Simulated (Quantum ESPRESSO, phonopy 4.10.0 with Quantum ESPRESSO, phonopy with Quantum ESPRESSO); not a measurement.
# TlSi (Pm-3m): two roads to the force constants, part 4 of 4

Do displaced supercells give the phonons of TlSi (Pm-3m) that linear response gives?

Quantum ESPRESSO 7.5; DFT LDA, scalar-relativistic, plane waves, JTH PAW pseudopotentials.

So far. Step 7 (Interpolated phonon bands): The path dips to 44i cm⁻¹. Step 9 (Modes with the sum rule): The rule moves no optical mode by more than 0.1 cm⁻¹. The relaxed cell has a = 3.506 Å (conventional setting).

The structure was built from a prototype and need not be the compound's stable phase.

## 15. From forces to phonons

Forces over shifts give the constants, and symmetry fills in the rest; only wavevectors that fit the supercell are exact.

This step: DFT LDA, scalar-relativistic, plane waves, JTH PAW pseudopotentials (phonopy 4.10.0 with Quantum ESPRESSO 7.5).

The input, phonons.py:

```python
import numpy as np
from ase.io import read
from phonopy import Phonopy
from phonopy.structure.atoms import PhonopyAtoms

cell = PhonopyAtoms(symbols=['Si', 'Tl'],
                    cell=[[3.50570497, 0.0, 0.0], [0.0, 3.50570497, 0.0], [0.0, 0.0, 3.50570497]],
                    scaled_positions=[[0.0, 0.0, 0.0], [0.5, 0.5, 0.5]])
ph = Phonopy(cell, supercell_matrix=np.diag([2, 2, 2]), primitive_matrix=np.eye(3))
ph.generate_displacements(distance=0.03)
n = len(ph.supercells_with_displacements)
print('displaced supercells:', n, 'of', len(ph.supercell), 'atoms')
forces = np.array([read(f'disp-{i + 1:03d}.out', format='espresso-out').get_forces() for i in range(n)])
ph.forces = forces - forces.mean(axis=1, keepdims=True)
ph.produce_force_constants()
ph.symmetrize_force_constants()
ph.run_mesh([2, 2, 2], is_gamma_center=True)
for q, w, f in zip(ph.mesh.qpoints, ph.mesh.weights, ph.mesh.frequencies):
    print('q', np.round(q, 4), 'weight', w, 'THz', np.round(f, 3))
ph.run_mesh([15, 15, 15], is_gamma_center=True)
ph.run_thermal_properties(temperatures=[100, 300, 600, 900], cutoff_frequency=0.05)
for t, F, S, C in zip(*ph.thermal_properties.thermal_properties):
    print(f'T {t:.0f} K  F {F:.3f} kJ/mol  S {S:.3f} J/K/mol  Cv {C:.3f} J/K/mol')
```

The run is started by

```bash
$ python phonons.py
```

Log:

```text
displaced supercells: 2 of 16 atoms
q [0. 0. 0.] weight 1 THz [-0.     0.     0.     3.958  3.958  3.958]
q [-0.5  0.   0. ] weight 3 THz [1.413 1.435 1.435 2.438 2.931 2.931]
q [-0.5 -0.5  0. ] weight 3 THz [-1.305 -1.305  1.164  2.804  3.871  3.871]
q [-0.5 -0.5 -0.5] weight 1 THz [2.116 2.116 2.116 2.369 2.369 2.369]
T 100 K  F 0.373 kJ/mol  S 42.896 J/K/mol  Cv 36.269 J/K/mol
T 300 K  F -13.206 kJ/mol  S 85.894 J/K/mol  Cv 40.646 J/K/mol
T 600 K  F -43.709 kJ/mol  S 114.261 J/K/mol  Cv 41.103 J/K/mol
T 900 K  F -80.658 kJ/mol  S 130.946 J/K/mol  Cv 41.188 J/K/mol
```

Read from the output:

```
share of modes beyond 3i cm⁻¹ on the dense interpolated mesh       : 0.1688
lowest frequency on the path                                       : -43.81 cm⁻¹
highest optical zone-centre mode (no LO-TO term)                   : 132.0 cm⁻¹
lowest optical zone-centre mode                                    : 132.0 cm⁻¹
lowest mode on the q mesh (acoustic ones at the zone centre apart) : -43.54 cm⁻¹
```

No LO-TO term; unit eigenvectors of the mass-weighted matrix. Modes at Γ, with each element's share of the kinetic energy:

```tsv
mode	frequency (cm⁻¹)	symmetry	Si %	Tl %
1	0.0	T1u	12	88
2	0.0	T1u	12	88
3	0.0	T1u	12	88
4	132.0	T1u	88	12
5	132.0	T1u	88	12
6	132.0	T1u	88	12
```

Frequencies (cm⁻¹) at each irreducible wavevector; negative means imaginary. Frequencies by wavevector:

```tsv
q (fractions)	star	mode 1	mode 2	mode 3	mode 4	mode 5	mode 6
0 0 0	1	0	0	0	132	132	132
-0.5 0 0	3	47.12	47.87	47.87	81.34	97.76	97.76
-0.5 -0.5 0	3	-43.54	-43.54	38.83	93.54	129.1	129.1
-0.5 -0.5 -0.5	1	70.59	70.59	70.59	79.01	79.01	79.01
```

Phonopy, no LO-TO term. The phonon branches at the labelled points (cm⁻¹):

```tsv
point	branch 1	branch 2	branch 3	branch 4	branch 5	branch 6
Γ	0	0	0	132	132	132
halfway	28	28	44	106	118	118
X	47	48	48	81	98	98
halfway	-41	33	44	96	106	120
M	-44	-44	39	94	129	129
halfway	-34	35	60	98	108	120
Γ	0	0	0	132	132	132
halfway	25	25	36	106	110	110
R	71	71	71	79	79	79
halfway	-37	23	62	90	108	116
X	47	48	48	81	98	98
jump to R	71	71	71	79	79	79
halfway	6	6	62	83	114	114
M	-44	-44	39	94	129	129
```

The phonon branches as a text plot (rows in cm⁻¹):

```
    128 |***         ******    ******                          **
    121 |  **       **   *******    ***                       *
    114 |    *     **      * *       * *  *        ****      *
    106 |   * *  **         * *       * ** *     ***** *    *
     99 |    * *****      ****         *  ****   *    **** *
     92 |           ******                  *** *   ***       ***
     84 |     ***                             *   **     **  *
     77 |         *                            ***     ** ***
     70 |        *                            **  **   *  * *
     62 |         *          *              **      *   * *  *
     55 |     *               *       **      *      **       *
     48 |   ** *****        *        *     *    *      *** *
     40 |     *     *********  *          * **   *    *        **
     33 |  * *             * *      *   **       *   *
     26 |   *                 * *       *         * *   *   *
     18 | **     *  *          *   *   * * *       *
     11 |**                     **   **           *
      4 |*                       * **                        *
     -4 |                       ***
    -11 |                      *          *
    -18 |                 *   *                        *
    -25 |         *  *       *                     *
    -33 |                *                                    *
    -40 |          **********                       ***        **
         Γ      X      M          Γ            R        X|R     M
```

Phonopy on the run's constants, 17x17x17 mesh, Gaussian sigma 2.0 cm-1. Table of phonon density of states by wavenumber; read off at these points; values in 1/cm⁻¹/cell:

```tsv
wavenumber (cm⁻¹)	Si	Tl
-50.0	2.0e-5	2.0e-5
-45.0	0.00499	0.00725
-40.0	0.0184	0.0270
-35.0	0.0142	0.0216
-30.0	0.0113	0.0183
-25.0	0.00876	0.0149
-20.0	0.00799	0.0140
-15.0	0.00760	0.0149
-10.0	0.00266	0.00541
-5.0	0.00104	0.00209
0.0	3.6e-4	0.00114
5.0	9.1e-4	0.00304
10.0	0.00235	0.00543
15.0	0.00608	0.0125
20.0	0.00741	0.0166
25.0	0.00755	0.0169
26.6	0.00867	0.0205
30.0	0.00673	0.0188
35.0	0.00794	0.0292
40.0	0.00611	0.0370
45.0	0.00632	0.0453
48.0	0.00726	0.0503
50.0	0.00687	0.0426
55.0	0.00562	0.0365
60.0	0.00462	0.0310
65.0	0.00344	0.0171
70.0	0.00319	0.00723
75.0	0.00169	0.00223
80.0	0.00842	0.00517
85.0	0.0142	0.00310
90.0	0.0304	0.00514
95.0	0.0674	0.00783
95.7	0.0690	0.00775
100.0	0.0614	0.0114
105.0	0.0504	0.0167
110.0	0.0547	0.0248
115.0	0.0662	0.0328
117.1	0.0705	0.0351
120.0	0.0587	0.0292
125.0	0.0276	0.0128
130.0	0.00705	0.00236
135.0	2.3e-4	4.0e-5
140.0	0	0
```

The path and the densities of states were interpolated afterwards from the same force constants.

## 16. Side by side: QE ph.x and QE displaced cells

Worked out from the results:

- root-mean-square difference: 0.24 cm⁻¹
- largest difference: 0.68 cm⁻¹
- root-mean-square difference on the path: 0.2 cm⁻¹
- largest difference on the path: 0.7 cm⁻¹

The 12 of 21 modes that differ most. Frequencies side by side:

```tsv
q (reciprocal lattice)	mode	QE ph.x (cm⁻¹)	QE displaced cells (cm⁻¹)
0 0 -0.5	1	47.8	47.12
0 0 -0.5	2	47.8	47.87
0 0 -0.5	4	81.67	81.34
0 -0.5 -0.5	1	-43.61	-43.54
0 -0.5 -0.5	2	-43.61	-43.54
0 -0.5 -0.5	4	93.6	93.54
0 -0.5 -0.5	5	129.3	129.1
0 -0.5 -0.5	6	129.3	129.1
-0.5 -0.5 -0.5	1	70.99	70.59
-0.5 -0.5 -0.5	2	70.99	70.59
-0.5 -0.5 -0.5	3	70.99	70.59
-0.5 -0.5 -0.5	4	78.96	79.01
```

The two runs side by side. Further quantities:

```tsv
quantity	QE ph.x	QE displaced cells
CPU time (s, shared host)	1900	2000
```

The interpolated bands of the two lie on top of each other.

At the solved wavevectors the largest difference (acoustic modes at Γ apart) is 0.5 % of the highest mode.

## 17. Results

- space group after relaxation: Pm-3m
- volume per atom: 21.5 Å³
- highest optical zone-centre mode (no LO-TO term): 132.1 cm⁻¹
- q mesh: 2×2×2
- lowest mode on the q mesh (acoustic ones at the zone centre apart): -43.6 cm⁻¹
- imaginary modes on the q mesh: yes

What this shows: QE ph.x and QE displaced cells agree to 0.68 cm⁻¹ (0.5 % of the highest mode compared) on all solved modes but the acoustic ones at Γ, without the LO-TO term. TlSi (Pm-3m) is unstable: a mode solved on the 2×2×2 mesh is imaginary, 44i cm⁻¹; its spectrum reaches 132 cm⁻¹. At the LDA level the optical modes of TlSi (Pm-3m) at the zone centre lie at 132 cm⁻¹. The most unstable solved mode lies at q = (0, -0.5, -0.5), on the zone boundary, so the distortion that it points to doubles the cell. These are harmonic frequencies at zero temperature: anharmonic shifts and linewidths and thermal expansion are left out. Spin-orbit coupling is left out, which can matter for the heavy elements here. In a metal the frequencies hang on the k mesh and the smearing, most of all near Kohn anomalies. The runs are without spin polarisation, although the cell has an odd electron count or an open d or f shell, so a magnetic state was not tested. The q mesh stands for a supercell only 7.0 Å across, so branches between the solved wavevectors are rough. The structure is a hypothetical one, built on a prototype.

Wall times in the study that this comes from, which may hold more runs than are used here (LDA, TlSi), on shared hosts:

| program | run | atoms | k-mesh | cutoff | q-mesh | supercell | hardware | runs | wall time |
| --- | --- | --- | --- | --- | --- | --- | --- | --- | --- |
| Quantum ESPRESSO's pw.x | SCF | 2 | 6×6×6 | 40 Ry | – | – | 4 MPI ranks of Arm Neoverse V1 | 1 | 2.9 s |
| Quantum ESPRESSO's pw.x | cell relaxation | 2 | 10×10×10 | 48 Ry | – | – | 4 MPI ranks of Arm Neoverse V1 | 1 | 54 s |
| Quantum ESPRESSO's pw.x | SCF | 2 | 10×10×10 | 40 Ry | – | – | 4 MPI ranks of Arm Neoverse V1 | 1 | 7.8 s |
| Quantum ESPRESSO's ph.x | phonons by linear response | 2 | 10×10×10 | 40 Ry | 2×2×2 | – | 4 MPI ranks of Arm Neoverse V1 | 1 | 7.6 min |
| Quantum ESPRESSO's q2r.x | real-space force constants | 2 | 10×10×10 | 40 Ry | 2×2×2 | – | 1 thread of Arm Neoverse V1 | 1 | 0.45 s |
| Quantum ESPRESSO's matdyn.x | phonon dispersion | 2 | 10×10×10 | 40 Ry | 2×2×2 | – | 1 thread of Arm Neoverse V1 | 2 | 0.46 s each |
| Quantum ESPRESSO's matdyn.x | phonon density of states | 2 | 10×10×10 | 40 Ry | 2×2×2 | – | 1 thread of Arm Neoverse V1 | 1 | 3.8 s |
| Quantum ESPRESSO's dynmat.x | zone-centre modes, IR and Raman | 2 | 10×10×10 | 40 Ry | – | – | 1 thread of Arm Neoverse V1 | 2 | 0.46 s each |
| Quantum ESPRESSO's pw.x | SCF | 16 in the unit cell | 5×5×5 | 40 Ry | – | 2×2×2 | 1 thread of Arm Neoverse V1 | 2 | 16 to 18 min each |

Each time is that of one step. Some steps read the files of earlier runs, which need not all be listed here.

[Host names and launcher messages were left out of these logs when they were recorded.]

[Logs are printed without paths, hosts, clocks, repeated set-up lines and the standing remarks that a program may print on its own settings, such as how far it seeks lower states.]

[Hosts, paths, dates, database ids (printed as entryN), source tags and the programs' standing remarks are cut or masked in the printed files.]
